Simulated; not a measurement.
# LiY (built on the sites of a database entry of ScAg): cost and accuracy of phonon frequencies, part 2 of 3

Which level is worth its cost for the vibrations of LiY (built on the sites of a database entry of ScAg)?

DFT PBEsol, scalar-relativistic, plane waves, PAW (the session's first sound run).

So far. Step 4 (Tight relaxation): The forces vanish by symmetry and the pressure is 0.007 GPa, within the tolerances set. The cell now holds 24.95 Å³/atom.

The structure was built from a prototype and need not be the compound's stable phase.

## (5) Phonons at this level, cutoff 420 eV, level PBEsol, PAW

Phonons at the base level, against which the other rungs are read.

The input, input.yaml:

```yaml
crystal:
  lattice:
    - [3.6816033928, 0.0, 0.0]
    - [0.0, 3.6816033928, 0.0]
    - [0.0, 0.0, 3.6816033928]
  atoms:
    - { symbol: "Y", position: [0.5, 0.5, 0.5] }
    - { symbol: Li, position: [0.0, 0.0, 0.0] }
kpoints:
  mp_grid: { grid: [12, 12, 12] }
hamiltonian:
  xc: pbesol
scf:
  occupations: { method: methfessel_paxton, width: 0.2 }
output:
  eigenvalues: true
phonons:
  method: dfpt
  qmesh: [2, 2, 2]
  temperatures: { t_max: 1000, t_step: 50 }
  qpath:
    path:
      - [[0.0, 0.0, 0.0], [0.0, 0.5, 0.0], [0.5, 0.5, 0.0], [0.0, 0.0, 0.0], [0.5, 0.5, 0.5], [0.0, 0.5, 0.0]]
      - [[0.5, 0.5, 0.5], [0.5, 0.5, 0.0]]
    npoints: 10
```

Command:

```bash
$ dft run input.yaml --threads 8 --pin off --max-ram 14336MiB --backend cpu --events-out ev --progress --plain --runs-dir out
```

Numbers of over 12 decimals in the logs are rounded to 6 here.

The program printed:

```text
[...]
Crystal: 2 atoms, lattice volume = 49.901 Å³
Basis set: ecut = 420 eV, 949 PW (Γ), exchange–correlation on 50×50×50 points (8 copies of the dense FFT grid, shifted against one another)
Bands: 11, of which v1, the nominal top of the filled ones, is band 7 counted from 1 (6 counted from 0)
Symmetry: 48 space group operations
k-points: 84 of 1728
[...]
SCF iter   1: F=—  HF=-3997.767388 eV  |F-HF|=—  |Δ(HF+E_count)|=         —  Δρ=2.28e-3  dr2=1.80e-3  ethr=1.77e-3  ⟨swp⟩=4.5  Hψ=4757  notcnv=0
[...]
SCF iter   7: F=-3997.766360 eV  HF=-3997.766360 eV  |F-HF|=4.09e-12  |Δ(HF+E_count)|=   2.50e-9  S|Δr|=    0.00e0  Δρ=9.47e-8  dr2=2.13e-12  ethr=1.00e-12  ⟨swp⟩=4.2  Hψ=4473  notcnv=0
SCF 1 converged in 7 iterations: F = -3997.766360 eV  dr2 = 2.13e-12
[...]
SCF iter   3: F=-3997.766360 eV  HF=-3997.766360 eV  |F-HF|=1.36e-12  |Δ(HF+E_count)|=  2.73e-12  S|Δr|=    0.00e0  Δρ=1.67e-7  dr2=8.10e-12  ethr=1.00e-12  ⟨swp⟩=2.8  Hψ=2296  notcnv=0
SCF 2 converged in 3 iterations: F = -3997.766360 eV  dr2 = 8.10e-12
phonons: the bands overlap, so this run is a metal and interpolates without the dipole-dipole term. If the crystal is really an insulator or semiconductor, its LO-TO splitting is missing
NSCF: frozen V_eff on 84 k-points
[...]
DFPT response loops at q = (0, 0, 0) (fractional): preconditioner auto → Kerker (q_TF=auto, 2.207 Å⁻¹) (partly filled bands, converged f_vac=0.000); β = 1.00, the filter's whole step (`scf.mixing.beta` (0.50) is not read by the response loops under this deck's `scf.mixing.preconditioner`; to damp them name `kerker` or `kerker_dos`, under which they read `scf.mixing.beta`, and type it under 1.00, their step now; both keys bind the ground state too); Broyden in place of MSR1
[...]
SCF converged after 7 iterations
[...]
Free energy (F): -3997.766360 eV
[...]
Internal energy: -3997.766023 eV  (E = F + TS)
E sigma→0 (E₀):  -3997.766275 eV
Entropy (-TS):   -0.000337 eV (-0.168 meV/atom)
Fermi energy:    6.546419 eV
[...]
--- Band table (eV; the first three rows and the last of 84) ---
  k-point 0: bands = [... 3 lower, -16.2386, -16.2386, 2.2477, 6.4484, 6.4484, 10.4077, 10.4077, 10.4077]
  k-point 1: bands = [... 3 lower, -16.2372, -16.2372, 2.3342, 6.4697, 6.4832, 10.1085, 10.1085, 10.4209]
  k-point 2: bands = [... 3 lower, -16.2333, -16.2333, 2.5821, 6.5009, 6.5820, 9.5729, 9.5729, 10.4572]
  k-point 83: bands = [... 3 lower, -16.4171, -16.4171, 5.6435, 5.6435, 5.6435, 11.1130, 11.1130, 11.1130]
--- Phonons (Γ-DFPT): 2 representative perturbations + reference (Σ response iterations 6) ---
  ASR residual: 3.972e-5 → 0.000e0 eV/Å²; symmetrization residual: 4.898e-7 eV/Å²
  ASR residual per site (eV/Å²): 3.97e-5 1.03e-5
  Γ frequencies (cm⁻¹): 0.00 0.00 0.00 331.57 331.57 331.57
--- Phonons (arbitrary-q DFPT): 4 irreducible q on the 2×2×2 mesh ---
  q = [0.0000, 0.0000, 0.0000] (star 1, of the zone-centre solve; hermiticity 3.76e-7, symmetrization 4.15e-13): -0.00 0.00 0.00 331.57 331.57 331.57
  q = [0.0000, 0.0000, -0.5000] (star 3, 4 solved perturbations in 1078 linear systems a pass and spin channel, the states on 343 of 1728 k-point pairs; hermiticity 4.38e-13, symmetrization 4.02e-13): 83.91 83.91 92.27 276.97 323.31 323.31
[...]
q = [-0.5000, -0.5000, -0.5000] (star 1, 2 solved perturbations on 196 of 1728 k-point pairs; hermiticity 6.65e-13, symmetrization 4.30e-13): 133.13 133.13 133.13 261.97 261.97 261.97
  sum rule: each row above includes the acoustic sum rule's correction from the zone centre's row sums; it moved no ω² by more than (0.64 cm⁻¹)²
  mesh force constants: q→R imaginary residual 1.53e-17; ASR residual 3.972e-5 → 0.000e0 eV/Å²; symmetrization residual 2.665e-15 eV/Å²
  interpolated dispersion: 62 rows × 6 modes
  density of states and harmonic sums: on the 18×18×18 q-mesh, interpolated from the force constants of a 2×2×2 supercell (no non-analytic term)
  largest difference from the sums on the solved wave vectors: F 8.47e-2 eV, S 1.17e-4 and C_V 3.23e-5 eV/K
  zero-point energy: 0.071066 eV/cell   skipped modes (ω ≤ 0): 3   left out of the sums: 8.57e-5 of the cell's modes: C_V's classical limit lies that fraction below 3 k_B per atom; for a crystal, a wire or a layer, F and S can be off by more, and a phonons.interpolated_qmesh denser along its periods is the remedy for the sampling
```

Elapsed: 17 s, on 8 threads of Arm Neoverse V2, shared host; peak memory 0.76 GiB; 2 min of CPU time.

This step gave:

```
sum-rule residual before enforcement                       : 3.97e-5 eV/Å²
lowest frequency on the path                               : 0 cm⁻¹
point group                                                : m-3m
highest frequency on the path or at a solved wavevector    : 344.6 cm⁻¹
mean frequency                                             : 191.1 cm⁻¹
Debye temperature (second moment)                          : 412 K
logarithmic mean frequency                                 : 153.4 cm⁻¹
highest optical mode at the zone centre (no LO-TO term)    : 331.6 cm⁻¹
lowest optical zone-centre mode                            : 331.6 cm⁻¹
lowest mode on the q mesh (acoustic modes at Γ apart)      : 63.44 cm⁻¹
zero-point energy per atom                                 : 35.53 meV
heat capacity at 300 K                                     : 22.81 J/(mol atoms K)
vibrational entropy at 300 K                               : 33.73 J/(mol atoms K)
edges of the widest gap between branches, on path and mesh : 133.1, 262 cm⁻¹
```

Patterns of degenerate modes are one choice out of their space. Modes at Γ, with each element's share of the kinetic energy:

| mode | frequency (cm⁻¹) | symmetry | Y % | Li % |
| --- | --- | --- | --- | --- |
| 1 | 0.0 | acoustic | 93 | 7 |
| 2 | 0.0 | acoustic | 93 | 7 |
| 3 | 0.0 | acoustic | 93 | 7 |
| 4 | 331.6 | T1u | 7 | 93 |
| 5 | 331.6 | T1u | 7 | 93 |
| 6 | 331.6 | T1u | 7 | 93 |

Displacements in mode 6 (331.6 cm⁻¹), the largest set to 1:
```
Y1   0.00  0.00 -0.08
Li2  0.00  0.00  1.00
```

Interpolated from a 2×2×2 q mesh, rough between the solved points. Phonon branches along the path, in cm⁻¹:

| point | branch 1 | branch 2 | branch 3 | branch 4 | branch 5 | branch 6 |
| --- | --- | --- | --- | --- | --- | --- |
| Γ | 0 | 0 | 0 | 332 | 332 | 332 |
| halfway | 59 | 59 | 59 | 307 | 328 | 328 |
| X | 84 | 84 | 92 | 277 | 323 | 323 |
| halfway | 74 | 79 | 85 | 274 | 298 | 334 |
| M | 63 | 73 | 73 | 271 | 271 | 345 |
| halfway | 50 | 67 | 88 | 298 | 306 | 331 |
| Γ | 0 | 0 | 0 | 332 | 332 | 332 |
| halfway | 77 | 77 | 94 | 299 | 304 | 304 |
| R | 133 | 133 | 133 | 262 | 262 | 262 |
| halfway | 87 | 97 | 98 | 271 | 301 | 303 |
| X | 84 | 84 | 92 | 277 | 323 | 323 |
| jump to R | 133 | 133 | 133 | 262 | 262 | 262 |
| halfway | 104 | 106 | 106 | 267 | 267 | 306 |
| M | 63 | 73 | 73 | 271 | 271 | 345 |

The phonon branches as a text plot (rows in cm⁻¹):

```
    337 |**        ***********  ****                           **
    323 | *********           **** ****               ****    *
    309 |   *     **         **      ****           ***      *
    294 |    **     *     ****          ***        **       *
    280 |      ******** ***                **     *   **** *
    266 |            ****                   **********    *******
    251 |
    237 |
    223 |
    208 |
    194 |
    179 |
    165 |
    151 |
    136 |                                    ****         *
    122 |                                   **   **        **
    108 |                                  *      **        **
     93 |      *****      ****         ****        *******    *
     79 |     ************    *      ** *            *****    ***
     65 |   **      ************       *                        *
     50 |                  *** **   ***
     36 |  *                  ***  **
     22 | *                     ** *
      7 |*                       **
         Γ      X      M          Γ            R        X|R     M
```

Acoustic zeros apart, the lowest mode solved is real, 63.4 cm⁻¹.

## (6) Relaxation at the next level, cutoff 420 eV, level LDA, PAW

LDA is the simplest rung. It overbinds, so a smaller cell is to be expected. The cell is relaxed at this level first, starting from the base cell; the level goes from PBEsol, PAW to LDA, PAW.

This step: DFT LDA, scalar-relativistic, plane waves, PAW.

input.yaml, the sections that differ from step 5:

```yaml
hamiltonian:
  xc: lda
output:
  forces: true
  stress: true
  eigenvalues: true
relax:
  adjacent_minimum: "off"
  f_tol: 0.001
  max_steps: 60
  cell: { stress_tol: 0.01 }
# crystal, kpoints, scf: as in step 5
# phonons: removed
```

The program printed:

```text
[...]
Crystal: 2 atoms, lattice volume = 49.901 Å³
Basis set: ecut = 420 eV, 949 PW (Γ)
Bands: 11, of which v1, the nominal top of the filled ones, is band 7 counted from 1 (6 counted from 0)
Symmetry: 48 space group operations
[...]
k-points: 84 of 1728
[...]
k-point 83: bands = [... 3 lower, -16.0273, -16.0273, 5.8231, 5.8231, 5.8231, 11.6775, 11.6775, 11.6775]
--- Relaxed structure (4 steps of the walk, 4 accepted, 1 SCFs on fresh bases) ---
[...]
cell:  # Å, volume = 47.6641 Å³
    - [3.625744, 0, 0]
    - [0, 3.625744, 0]
    - [0, 0, 3.625744]
  atoms:
    - { symbol: Y, position: [0.5, 0.5, 0.5] }
    - { symbol: Li, position: [0, 0, 0] }
[key lines of the parts left out:]
SCF converged after 5 iterations
Free energy (F): -3946.888349 eV
Fermi energy:    6.799693 eV
P = ⅓ Tr σ = 0.0009 GPa (0.009 kbar)
```

Wall time 1.9 s (8 threads); peak memory 0.39 GiB; 12 s of CPU time.

Relaxation path:

| step | energy less that of the first step (eV) | largest force component (eV/Å) | pressure (GPa) | volume (Å³) |
| --- | --- | --- | --- | --- |
| 1 | 0.0000 | 0.0000 | -1.47 | 49.90 |
| 2 | -0.0103 | 0.0000 | 0.32 | 47.24 |
| 3 | -0.0107 | 0.0000 | -0.02 | 47.69 |
| 4 | -0.0107 | 0.0000 | 0.00 | 47.66 |
| 5* | -0.0106 | 0.0000 | 0.00 | 47.66 |

Relaxation steps marked * repeat the geometry before them on a plane-wave basis chosen anew for their cell, so energy and pressure can jump there.

The run keeps the 48 symmetry operations that it works with, so distortions that break them were not tested.

| conventional cell, symmetrised | before | after | change |
| --- | --- | --- | --- |
| a (Å) | 3.682 | 3.626 | -1.5 % |
| b (Å) | 3.682 | 3.626 | -1.5 % |
| c (Å) | 3.682 | 3.626 | -1.5 % |
| volume (Å³/atom) | 24.95 | 23.83 | -4.5 % |

The relaxed structure:

```
Y Li
1.0
     3.62574    0.00000    0.00000
     0.00000    3.62574    0.00000
     0.00000    0.00000    3.62574
Y Li
1 1
Cartesian
  1.8129 1.8129 1.8129
  0.0000 0.0000 0.0000
```

This step gave:

- pressure: 9.17e-4 GPa
- volume per atom: 23.83 Å³

The volume is 23.83 Å³/atom, -4.5 % against the base level.

The cell shrank by 4.5 % in volume.

## (7) Phonons at this level, cutoff 420 eV, level LDA, PAW

Phonons at this level's own cell.

The input, input.yaml:

```yaml
crystal:
  lattice:
    - [3.6257440071, 0.0, 0.0]
    - [0.0, 3.6257440071, 0.0]
    - [0.0, 0.0, 3.6257440071]
  atoms:
    - { symbol: "Y", position: [0.5, 0.5, 0.5] }
    - { symbol: Li, position: [0.0, 0.0, 0.0] }
kpoints:
  mp_grid: { grid: [12, 12, 12] }
hamiltonian:
  xc: lda
scf:
  occupations: { method: methfessel_paxton, width: 0.2 }
output:
  eigenvalues: true
phonons:
  method: dfpt
  qmesh: [2, 2, 2]
  temperatures: { t_max: 1000, t_step: 50 }
  qpath:
    path:
      - [[0.0, 0.0, 0.0], [0.0, 0.5, 0.0], [0.5, 0.5, 0.0], [0.0, 0.0, 0.0], [0.5, 0.5, 0.5], [0.0, 0.5, 0.0]]
      - [[0.5, 0.5, 0.5], [0.5, 0.5, 0.0]]
    npoints: 10
```

The program printed:

```text
[...]
Crystal: 2 atoms, lattice volume = 47.664 Å³
Basis set: ecut = 420 eV, 925 PW (Γ), exchange–correlation on 50×50×50 points (8 copies of the dense FFT grid, shifted against one another)
Bands: 11, of which v1, the nominal top of the filled ones, is band 7 counted from 1 (6 counted from 0)
Symmetry: 48 space group operations
k-points: 84 of 1728
[...]
k-point 83: bands = [... 3 lower, -16.0273, -16.0273, 5.8231, 5.8231, 5.8231, 11.6775, 11.6775, 11.6775]
[...]
ASR residual: 9.670e-5 → 0.000e0 eV/Å²; symmetrization residual: 7.242e-7 eV/Å²
  ASR residual per site (eV/Å²): 9.67e-5 1.33e-5
  Γ frequencies (cm⁻¹): 0.00 0.00 0.00 337.76 337.76 337.76
--- Phonons (arbitrary-q DFPT): 4 irreducible q on the 2×2×2 mesh ---
[...]
interpolated dispersion: 62 rows × 6 modes
[...]
[key lines of the parts left out:]
SCF converged after 7 iterations
Free energy (F): -3946.888349 eV
Fermi energy:    6.799693 eV
```

Run time: 17 s. Hardware: 8 threads; peak memory 0.73 GiB.

The highest optical mode at the zone centre (no LO-TO term) is 337.8 cm⁻¹, +6.2 cm⁻¹ against the base run, at a volume -4.5 % from the base. Acoustic zeros apart, the lowest mode solved is real, 65.7 cm⁻¹.

## (8) Relaxation at the next level, cutoff 420 eV, level PBE, PAW

PBE is the common GGA; it tends to give cells a little large. The cell is relaxed at this level first, starting from the base cell; the level goes from PBEsol, PAW to PBE, PAW.

This step: DFT PBE, scalar-relativistic, plane waves, PAW.

input.yaml, the sections that differ from step 7:

```yaml
crystal:
  lattice:
    - [3.6816033928, 0.0, 0.0]
    - [0.0, 3.6816033928, 0.0]
    - [0.0, 0.0, 3.6816033928]
  atoms:
    - { symbol: "Y", position: [0.5, 0.5, 0.5] }
    - { symbol: Li, position: [0.0, 0.0, 0.0] }
hamiltonian:
  xc: pbe
output:
  forces: true
  stress: true
  eigenvalues: true
relax:
  adjacent_minimum: "off"
  f_tol: 0.001
  max_steps: 60
  cell: { stress_tol: 0.01 }
# kpoints, scf: as in step 7
# phonons: removed
```

The program printed:

```text
[...]
Crystal: 2 atoms, lattice volume = 49.901 Å³
Basis set: ecut = 420 eV, 949 PW (Γ), exchange–correlation on 50×50×50 points (8 copies of the dense FFT grid, shifted against one another)
Bands: 11, of which v1, the nominal top of the filled ones, is band 7 counted from 1 (6 counted from 0)
Symmetry: 48 space group operations
[...]
k-points: 84 of 1728
[...]
k-point 83: bands = [... 3 lower, -16.7731, -16.7731, 5.4912, 5.4912, 5.4912, 10.7441, 10.7441, 10.7441]
--- Relaxed structure (3 steps of the walk, 3 accepted, 1 SCFs on fresh bases) ---
[...]
cell:  # Å, volume = 51.6326 Å³
    - [3.723700, 0, 0]
    - [0, 3.723700, 0]
    - [0, 0, 3.723700]
  atoms:
    - { symbol: Y, position: [0.500000, 0.500000, 0.500000] }
    - { symbol: Li, position: [0, 0, 0] }
[key lines of the parts left out:]
SCF converged after 6 iterations
Free energy (F): -4053.096988 eV
Fermi energy:    6.354776 eV
P = ⅓ Tr σ = -0.0095 GPa (-0.095 kbar)
```

Wall time 1.7 s (8 threads); peak memory 0.4 GiB.

The steps of the relaxation:

| step | energy less that of the first step (eV) | largest force component (eV/Å) | pressure (GPa) | volume (Å³) |
| --- | --- | --- | --- | --- |
| 1 | 0.0000 | 0.0000 | 1.12 | 49.90 |
| 2 | -0.0056 | 0.0000 | -0.22 | 51.99 |
| 3 | -0.0058 | 0.0000 | -0.01 | 51.63 |
| 4* | -0.0058 | 0.0000 | -0.01 | 51.63 |

Relaxation steps marked * repeat the geometry before them on a plane-wave basis chosen anew for their cell, so energy and pressure can jump there.

The run keeps the 48 symmetry operations that it works with, so distortions that break them were not tested.

| conventional cell, symmetrised | before | after | change |
| --- | --- | --- | --- |
| a (Å) | 3.682 | 3.724 | +1.1 % |
| b (Å) | 3.682 | 3.724 | +1.1 % |
| c (Å) | 3.682 | 3.724 | +1.1 % |
| volume (Å³/atom) | 24.95 | 25.82 | +3.5 % |

Final coordinates:

```xyz
2
Lattice="3.7237 0.0000 0.0000 0.0000 3.7237 0.0000 0.0000 0.0000 3.7237" Properties=species:S:1:pos:R:3 pbc="T T T"
Y     1.8619    1.8619    1.8619
Li    0.0000    0.0000    0.0000
```

The volume is 25.82 Å³/atom, +3.5 % against the base level.

The cell grew by 3.5 % in volume.

## (9) Phonons at this level, cutoff 420 eV, level PBE, PAW

Phonons at this level's own cell.

The input, input.yaml:

```yaml
crystal:
  lattice:
    - [3.7237003005, 0.0, 0.0]
    - [0.0, 3.7237003005, 0.0]
    - [0.0, 0.0, 3.7237003005]
  atoms:
    - { symbol: "Y", position: [0.5, 0.5, 0.5] }
    - { symbol: Li, position: [0.0, 0.0, 0.0] }
kpoints:
  mp_grid: { grid: [12, 12, 12] }
hamiltonian:
  xc: pbe
scf:
  occupations: { method: methfessel_paxton, width: 0.2 }
output:
  eigenvalues: true
phonons:
  method: dfpt
  qmesh: [2, 2, 2]
  temperatures: { t_max: 1000, t_step: 50 }
  qpath:
    path:
      - [[0.0, 0.0, 0.0], [0.0, 0.5, 0.0], [0.5, 0.5, 0.0], [0.0, 0.0, 0.0], [0.5, 0.5, 0.5], [0.0, 0.5, 0.0]]
      - [[0.5, 0.5, 0.5], [0.5, 0.5, 0.0]]
    npoints: 10
```

The program printed:

```text
[...]
Crystal: 2 atoms, lattice volume = 51.633 Å³
Basis set: ecut = 420 eV, 1021 PW (Γ), exchange–correlation on 50×50×50 points (8 copies of the dense FFT grid, shifted against one another)
Bands: 11, of which v1, the nominal top of the filled ones, is band 7 counted from 1 (6 counted from 0)
Symmetry: 48 space group operations
k-points: 84 of 1728
[...]
k-point 83: bands = [... 3 lower, -16.7731, -16.7731, 5.4912, 5.4912, 5.4912, 10.7441, 10.7441, 10.7441]
[...]
ASR residual: 6.156e-5 → 0.000e0 eV/Å²; symmetrization residual: 6.197e-7 eV/Å²
  ASR residual per site (eV/Å²): 6.16e-5 4.10e-5
  Γ frequencies (cm⁻¹): 0.00 0.00 0.00 323.02 323.02 323.02
--- Phonons (arbitrary-q DFPT): 4 irreducible q on the 2×2×2 mesh ---
[...]
interpolated dispersion: 62 rows × 6 modes
[...]
[key lines of the parts left out:]
SCF converged after 8 iterations
Free energy (F): -4053.096988 eV
Fermi energy:    6.354776 eV
```

Run time: 18 s. Hardware: 8 threads; peak memory 0.78 GiB.

The highest optical mode at the zone centre (no LO-TO term) is 323.0 cm⁻¹, -8.6 cm⁻¹ against the base run, at a volume +3.5 % from the base. Acoustic zeros apart, the lowest mode solved is real, 60.8 cm⁻¹.

[end of part 2 of 3]

[Logs are printed without paths, hosts, clocks, repeated set-up lines and the standing remarks that a program may print on its own settings, such as how far it seeks lower states.]

[Hosts, paths, dates, database ids (printed as entryN), source tags and the programs' standing remarks are cut or masked in the printed files.]
